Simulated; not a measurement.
# Electron–phonon scattering in Al-Au-Au-Al stack of (111) layers

Aim: how strongly do electrons couple to phonons in Al-Au-Au-Al stack of (111) layers, and what resistivity does that give?

Calculated with an electronic-structure code; DFT LDA, scalar-relativistic, plane waves, PAW; PAW set soft_1.

This is a report of a sequence of runs, with most program output left out.

**1. The structure**

The cell holds 4 atoms: 2 Al and 2 Au. Its edges and angles: a = 2.885 Å, b = 2.885 Å, c = 18.067 Å, α = 90.0°, β = 90.0°, γ = 120.0°. Vacuum lies along c.

**2. Rough relaxation**

Large forces or a large pressure at the start call for a first relaxation with loose thresholds.

Input file input.yaml:

```yaml
crystal:
  lattice:
    - [2.885, 0.0, 0.0]
    - [-1.4425, 2.49848, 0.0]
    - [0.0, 0.0, 18.06677]
  atoms:
    - { symbol: Al, position: [0.0, 0.0, 0.30442635] }
    - { symbol: Au, position: [0.33333333, 0.66666667, 0.43480878] }
    - { symbol: Au, position: [0.66666667, 0.33333333, 0.56519122] }
    - { symbol: Al, position: [0.0, 0.0, 0.69557365] }
  periodic: [true, true, false]
kpoints:
  mp_grid: { grid: [9, 9, 1] }
hamiltonian:
  xc: lda
  pseudopotentials: { kind: paw, paw: { folder: soft_1 }, xc_functional: pbe }
scf:
  occupations: { method: gaussian, width: 0.1 }
output:
  forces: true
  stress: true
  eigenvalues: true
relax:
  adjacent_minimum: "off"
  f_tol: 0.05
  max_steps: 80
  cell: { stress_2d_tol: 0.02 }
```

On the command line:

```bash
> dft run input.yaml --threads 4 --pin off --max-ram 12288MiB --backend cpu --events-out ev --progress --plain --runs-dir out
```

The job ended after 20 s (4 threads of Arm Neoverse V1, shared host; peak memory 0.55 GiB).

The steps of the relaxation:

| step | energy less that of the first step (eV) | largest force component (eV/Å) | volume (Å³) |
| --- | --- | --- | --- |
| 1 | 0.0000 | 0.7950 | 273.43 |
| 2 | -0.1062 | 0.7402 | 253.89 |
| 3 | -0.2025 | 0.1647 | 261.98 |
| 4 | -0.2235 | 0.0804 | 259.81 |
| 5 | -0.2245 | 0.0020 | 259.25 |
| 6 | -0.2245 | 0.0005 | 259.15 |
| 7* | -0.2238 | 0.0005 | 259.15 |

Relaxation steps marked * repeat the geometry before them on a plane-wave basis chosen anew for their cell, so energy and pressure can jump there.

Forces are held to the 12 operations that the run works with; a distortion that breaks them can't arise in this run.

| cell as run | before | after | change |
| --- | --- | --- | --- |
| a (Å) | 2.885 | 2.809 | -2.6 % |
| b (Å) | 2.885 | 2.809 | -2.6 % |

The atoms that moved most (Å, along periodic axes as changes of fractional coordinates times the final cell, across vacuum about the mean position):

| atom | dx | dy | dz | length |
| --- | --- | --- | --- | --- |
| Au3 | 0.000 | 0.000 | 0.091 | 0.091 |
| Au2 | 0.000 | 0.000 | -0.091 | 0.091 |
| Al4 | 0.000 | 0.000 | -0.065 | 0.065 |
| Al1 | 0.000 | 0.000 | 0.065 | 0.065 |

Final coordinates:

```xyz
4
Lattice="2.8086 0.0000 0.0000 -1.4043 2.4324 0.0000 0.0000 0.0000 37.9335" Properties=species:S:1:pos:R:3
Al    0.0000    0.0000    5.5647
Au    0.0000    1.6216    7.7646
Au    1.4043    0.8108   10.3021
Al    0.0000    0.0000   12.5021
```

This step gave:

```
metallic on mesh  : yes
gap on the k-mesh : 0 eV
```

The relaxation ends with a largest force component of 4.9e-4 eV/Å.

**3. Relaxation**

The structure is brought to rest under this functional.

input.yaml, the sections that differ from step 2:

```yaml
crystal:
  lattice:
    - [2.8086426066, 0.0, 0.0]
    - [-1.4043213033, 2.4323558475, 0.0]
    - [0.0, 0.0, 37.9335366104]
  atoms:
    - { symbol: Al, position: [0.0, 0.0, 0.1466956824] }
    - { symbol: Au, position: [0.3333333333, 0.6666666667, 0.2046905781] }
    - { symbol: Au, position: [0.6666666667, 0.3333333333, 0.2715837589] }
    - { symbol: Al, position: [0.0, 0.0, 0.3295786546] }
  periodic: [true, true, false]
kpoints:
  mp_grid: { grid: [12, 12, 1] }
relax:
  adjacent_minimum: "off"
  f_tol: 0.005
  max_steps: 80
  cell: { stress_2d_tol: 0.02 }
# hamiltonian, scf, output: as in step 2
```

The job ended after 19 s (4 threads; peak memory 0.56 GiB; 73 s of CPU time).

The steps of the relaxation:

| step | energy less that of the first step (eV) | largest force component (eV/Å) | volume (Å³) |
| --- | --- | --- | --- |
| 1 | 0.0000 | 0.0311 | 259.15 |
| 2 | 0.0020 | 0.1343 | 259.58 |
| 3 | -0.0010 | 0.0093 | 259.77 |
| 4 | -0.0011 | 0.0061 | 260.15 |
| 5 | -0.0011 | 0.0002 | 260.29 |
| 6 | -0.0012 | 0.0002 | 260.29 |

The log counts 1 steps on a newly chosen plane-wave basis, not all of them marked here; energy and pressure can jump at such steps. Relaxation step 2 was tried and not accepted.

| cell as run | before | after | change |
| --- | --- | --- | --- |
| a (Å) | 2.809 | 2.815 | +0.2 % |
| b (Å) | 2.809 | 2.815 | +0.2 % |

The atoms that moved most (Å, along periodic axes as changes of fractional coordinates times the final cell, across vacuum about the mean position):

| atom | dx | dy | dz | length |
| --- | --- | --- | --- | --- |
| Al4 | 0.000 | 0.000 | -0.025 | 0.025 |
| Al1 | 0.000 | 0.000 | 0.025 | 0.025 |
| Au2 | 0.000 | 0.000 | 0.013 | 0.013 |
| Au3 | 0.000 | 0.000 | -0.013 | 0.013 |

Final coordinates:

```cif
data_structure
_symmetry_space_group_name_H-M 'P 1'
_symmetry_Int_Tables_number 1
_cell_length_a 2.8148
_cell_length_b 2.8148
_cell_length_c 37.9335
_cell_angle_alpha 90.000
_cell_angle_beta 90.000
_cell_angle_gamma 120.000
_cell_volume 260.29
loop_
_atom_site_label
_atom_site_type_symbol
_atom_site_fract_x
_atom_site_fract_y
_atom_site_fract_z
_atom_site_occupancy
Al1 Al 0.00000 0.00000 0.14734 1
Au2 Au 0.33333 0.66667 0.20503 1
Au3 Au 0.66667 0.33333 0.27124 1
Al4 Al 0.00000 0.00000 0.32893 1
```

The relaxation ends with a largest force component of 1.6e-4 eV/Å.

**4. Tight relaxation**

Residual forces and stress shift phonon frequencies, so the cell is relaxed again, with tight thresholds and the mesh and smearing of this input.

input.yaml, the sections that differ from step 3:

```yaml
crystal:
  lattice:
    - [2.8148083712, 0.0, 0.0]
    - [-1.4074041856, 2.4376955563, 0.0]
    - [0.0, 0.0, 37.9335366104]
  atoms:
    - { symbol: Al, position: [0.0, 0.0, 0.1473415805] }
    - { symbol: Au, position: [0.3333333333, 0.6666666667, 0.205033487] }
    - { symbol: Au, position: [0.6666666667, 0.3333333333, 0.27124085] }
    - { symbol: Al, position: [0.0, 0.0, 0.3289327565] }
  periodic: [true, true, false]
scf:
  occupations: { method: methfessel_paxton, width: 0.2 }
relax:
  adjacent_minimum: "off"
  f_tol: 0.001
  max_steps: 60
  cell: { stress_2d_tol: 0.002 }
# kpoints, hamiltonian, output: as in step 3
```

Elapsed: 18 s, on 4 threads; peak memory 0.57 GiB.

Little changed from the start: no atom moved by 0.005 Å and no cell edge by 0.1 %.

**5. Phonons by linear response: q 2×2×1, k 6×6×1**

Before any scattering is computed, the phonons show whether the structure is a minimum.

Input file input.yaml:

```yaml
crystal:
  lattice:
    - [2.8141293987, 0.0, 0.0]
    - [-1.4070646993, 2.4371075488, 0.0]
    - [0.0, 0.0, 37.9335366104]
  atoms:
    - { symbol: Al, position: [0.0, 0.0, 0.1473073781] }
    - { symbol: Au, position: [0.3333333333, 0.6666666667, 0.2050128382] }
    - { symbol: Au, position: [0.6666666667, 0.3333333333, 0.2712614988] }
    - { symbol: Al, position: [0.0, 0.0, 0.3289669589] }
  periodic: [true, true, false]
kpoints:
  mp_grid: { grid: [6, 6, 1] }
hamiltonian:
  xc: lda
  pseudopotentials: { kind: paw, paw: { folder: soft_1 }, xc_functional: pbe }
scf:
  occupations: { method: methfessel_paxton, width: 0.2 }
output:
  eigenvalues: true
phonons:
  method: dfpt
  qmesh: [2, 2, 1]
  temperatures: { t_max: 1000, t_step: 50 }
  qpath:
    path:
      - [0.0, 0.0, 0.0]
      - [0.5, 0.0, 0.0]
      - [0.33333333, 0.33333333, 0.0]
      - [0.0, 0.0, 0.0]
    npoints: 10
```

Elapsed: 72 s, on 4 threads; peak memory 0.8 GiB.

Numbers from this step:

```yaml
share_of_imaginary_modes_in_the_plain_interpolation_between_solved_wavevectors: 0.0102
highest_frequency_solved_or_plainly_interpolated: 294 cm⁻¹
```

Solved on the 2×2×1 mesh alone; all other wavevectors are interpolated. The phonon branches at the labelled points (cm⁻¹):

| point | branch 1 | branch 2 | branch 3 | branch 4 | branch 9 | branch 10 | branch 11 | branch 12 |
| --- | --- | --- | --- | --- | --- | --- | --- | --- |
| Γ | 0 | 0 | 0 | 22 | 81 | 89 | 210 | 212 |
| halfway | 19 | 53 | 59 | 72 | 190 | 191 | 208 | 215 |
| M | 47 | 60 | 74 | 78 | 183 | 183 | 282 | 294 |
| halfway | 44 | 54 | 96 | 100 | 196 | 198 | 272 | 283 |
| K | 45 | 45 | 116 | 120 | 244 | 244 | 251 | 251 |
| halfway | 22 | 68 | 71 | 74 | 186 | 186 | 221 | 229 |
| Γ | 0 | 0 | 0 | 22 | 81 | 89 | 210 | 212 |

Among the solved wavevectors the lowest mode, translations apart, is 22.3 cm⁻¹, so these are real on this k mesh.

**6. Coupling and resistivity: q 2×2×1, k 6×6×1, scattering 12×12×1**

The cheapest meshes give a first estimate and the cost of a run.

Edit input.yaml of step 5 so:

```diff
@@ -31 +31,6 @@
     npoints: 10
+  electrical_resistivity:
+    mesh: [12, 12, 1]
+    temperatures: [20.0, 50.0, 77.0, 100.0, 150.0, 200.0, 300.0, 400.0, 600.0, 800.0]
+  superconductivity: { mesh: [12, 12, 1], eliashberg_equations: false }
+  electron_occupations: "off"
```

Run time: 78 s. Hardware: 4 threads; peak memory 0.8 GiB.

The run ended with an error.

The program's message: “electrical resistivity: the mode of lowest frequency at the wavevector [0.0000, 0.0833, 0.0000] is imaginary, -14.12 cm⁻¹ (written negative): every mode at the wavevectors of the force constants' own …”

The run stops because a mode is imaginary on the scattering mesh, where no scattering rate is defined; denser k meshes, other smearings and, between solved wavevectors, finer q meshes show whether the instability is real.

**7. Resistivity: q 3×3×1, k 9×9×1, scattering 18×18×1**

The next rung changes the q mesh, which sets the reach of the force constants and couplings; the k mesh of the density and its response; the scattering mesh, which samples the Fermi surface.

input.yaml, the sections that differ from step 6:

```yaml
kpoints:
  mp_grid: { grid: [9, 9, 1] }
phonons:
  method: dfpt
  qmesh: [3, 3, 1]
  temperatures: { t_max: 1000, t_step: 50 }
  qpath:
    path:
      - [0.0, 0.0, 0.0]
      - [0.5, 0.0, 0.0]
      - [0.33333333, 0.33333333, 0.0]
      - [0.0, 0.0, 0.0]
    npoints: 10
  electrical_resistivity:
    mesh: [18, 18, 1]
    temperatures: [20.0, 50.0, 77.0, 100.0, 150.0, 200.0, 300.0, 400.0, 600.0, 800.0]
  superconductivity: { mesh: [18, 18, 1] }
# crystal, hamiltonian, scf, output: as in step 6
```

Elapsed: 5.3 min, on 4 threads; peak memory 3.3 GiB; 20 min of CPU time.

This step gave:

```
zero point energy                                                              : 0.09941 eV/cell
share of imaginary modes in the plain interpolation between solved wavevectors : 0
highest frequency, solved or plainly interpolated                              : 284.6 cm⁻¹
cell height                                                                    : 37.93 Å
sheet resistance 300K                                                          : 86.03 Ω/square, mean in the plane
resistivity at 300 K                                                           : 32.63 μΩ cm, mean of the axes, of the whole cell with its vacuum
coupling constant λ                                                            : 0.5834
density of states at the Fermi level                                           : 0.6765 states/eV a spin and cell
log mean phonon energy ħω_log                                                  : 9.858 meV
transport coupling constant λ_tr                                               : 0.5035, 0.5035, 0 (xx, yy, zz)
Drude plasma energy                                                            : 4.241, 4.241, 0 eV (xx, yy, zz), of the whole cell with its vacuum
second-moment phonon energy ħω₂                                                : 17.33 meV
```

The Eliashberg function α²F has structure finer than the step of the table below, so its rows give means over 1 meV, whole bins alone (the curve runs from 0.138 to 35.1 meV). Peaks (meV: height): α²F 5.7: 0.175, 8.1: 0.262, 15.9: 0.295, 21.4: 0.707, 24.9: 0.234, 32.4: 0.362; α²F tr 5.7: 0.196, 8.1: 0.179, 16.4: 0.275, 21.4: 0.493, 24.9: 0.165, 30.5: 0.220, 32.4: 0.277.

The Eliashberg function α²F by phonon energy; means over each step:

| phonon energy (meV) | α²F | α²F tr |
| --- | --- | --- |
| 1 | 0.00442 | 0.00288 |
| 2 | 0.0311 | 0.0121 |
| 3 | 0.0805 | 0.0465 |
| 4 | 0.0778 | 0.0792 |
| 5 | 0.0995 | 0.107 |
| 6 | 0.0952 | 0.109 |
| 7 | 0.0805 | 0.0877 |
| 8 | 0.173 | 0.141 |
| 9 | 0.0360 | 0.0403 |
| 10 | 0.0393 | 0.0413 |
| 11 | 0.0419 | 0.0459 |
| 12 | 0.0464 | 0.0458 |
| 13 | 0.0513 | 0.0528 |
| 14 | 0.0550 | 0.0544 |
| 15 | 0.102 | 0.0864 |
| 16 | 0.248 | 0.219 |
| 17 | 0.0799 | 0.0825 |
| 18 | 0.0751 | 0.0744 |
| 19 | 0.0919 | 0.0875 |
| 20 | 0.133 | 0.120 |
| 21 | 0.367 | 0.276 |
| 22 | 0.287 | 0.217 |
| 23 | 0.0501 | 0.0612 |
| 24 | 0.0506 | 0.0549 |
| 25 | 0.162 | 0.120 |
| 26 | 0.0855 | 0.0791 |
| 27 | 0.0717 | 0.0690 |
| 28 | 0.0817 | 0.0770 |
| 29 | 0.0823 | 0.0651 |
| 30 | 0.120 | 0.0927 |
| 31 | 0.253 | 0.194 |
| 32 | 0.282 | 0.228 |
| 33 | 0.267 | 0.221 |
| 34 | 0.201 | 0.172 |

The self-energy step met imaginary modes, so this run fell back to plain Fourier phonons and is not comparable with runs that kept it. By its own test the run is not converged in the mesh. λ = 0.583 and 86.0 Ω per square at 300 K. By the run's own test λ moves by 28 % between its two finest scattering meshes.

(Part 1 of 2 ends here.)

[Logs are printed without paths, hosts, clocks, repeated set-up lines and the standing remarks that a program may print on its own settings, such as how far it seeks lower states.]

[Hosts, paths, dates, database ids (printed as entryN), source tags and the programs' standing remarks are cut or masked in the printed files.]
